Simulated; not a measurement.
## Surface bands of Si(111)-(1x1)-Ag, H3 site, H below

The cell holds 12 atoms: 1 H, 10 Si and 1 Ag. Its edges and angles: a = 3.840 Å, b = 3.840 Å, c = 34.324 Å, α = 90.0°, β = 90.0°, γ = 120.0°. Vacuum lies along c.

```
H Si Ag
1.0
     3.83959    0.00000    0.00000
    -1.91979    3.32518    0.00000
     0.00000    0.00000   34.32380
H Si Ag
1 10 1
Cartesian
  0.0000 0.0000 8.9956
  0.0000 0.0000 10.5000
  1.9198 1.1084 11.2838
  1.9198 1.1084 13.6350
  0.0000 2.2168 14.4188
  0.0000 2.2168 16.7868
  0.0000 0.0000 17.5878
  0.0000 0.0000 19.9556
  1.9198 1.1084 20.7517
  1.9198 1.1084 23.1257
  0.0000 2.2168 24.0122
  0.0000 0.0000 25.5582
```

* method: plane-wave DFT, PBE, built-in PAW (and 2 further levels or steps)
* program: unnamed code
* settings of one run: cutoff 420 eV, 12×12×1 k-mesh, smearing width 0.05 eV, surface Si(111)-(1x1)-Ag, H3 site, H below
* cost: 5 runs, 16 min in all on 4 threads of Arm Neoverse V1, shared host (the runs of this entry)
* notes: The program’s warnings: xc potential rough in thin density. Semilocal functionals give gaps that are too small, and confinement in a thin slab widens them. The in-plane lattice is held at a typed value, so part of the relaxation answers the strain against the functional’s own lattice constant. Image-potential states are missing at this level, since the potential falls off too fast in the vacuum.
* ionisation energy, upper face, without spin-orbit coupling: 3.96 eV
* electron affinity, upper face, without spin-orbit coupling: 3.66 eV
* ionisation energy, upper face, with spin-orbit coupling: 3.96 eV
* electron affinity, upper face, with spin-orbit coupling: 3.67 eV
* gap without spin-orbit coupling: 0.302 eV
* gap with spin-orbit coupling: 0.290 eV
* largest split over 2k that stays linear in k: 0.0300 eV Å
* surface-weighted level nearest the Fermi level at the zone centre: 1.25 eV
* surface-weighted level nearest the Fermi level at K: -0.759 eV
* surface-weighted level nearest the Fermi level at M: -1.22 eV

3 levels at the symmetry points, from 3 eV under the Fermi level to 2.2 eV over it, pass the bound for weight on the outer layers; the nearest lies at -0.76 eV at K. Levels are listed where the outer two layers of both faces together hold 0.3 more of the projected weight than an even spread would give them (0.9 at most); these levels are without spin-orbit coupling; free-electron-like surface states are only partly caught by such projections, and levels that are merely confined by the slab can pass too.

[Logs are printed without paths, hosts, clocks, repeated set-up lines and the standing remarks that a program may print on its own settings, such as how far it seeks lower states.]

[Hosts, paths, dates, database ids (printed as entryN), source tags and the programs' standing remarks are cut or masked in the printed files.]

[Maps of the electrostatic potential energy from the program leave out the sawtooth potential of an applied field or a dipole correction, so their vacuum need not be flat; planar profiles and work functions include it.]
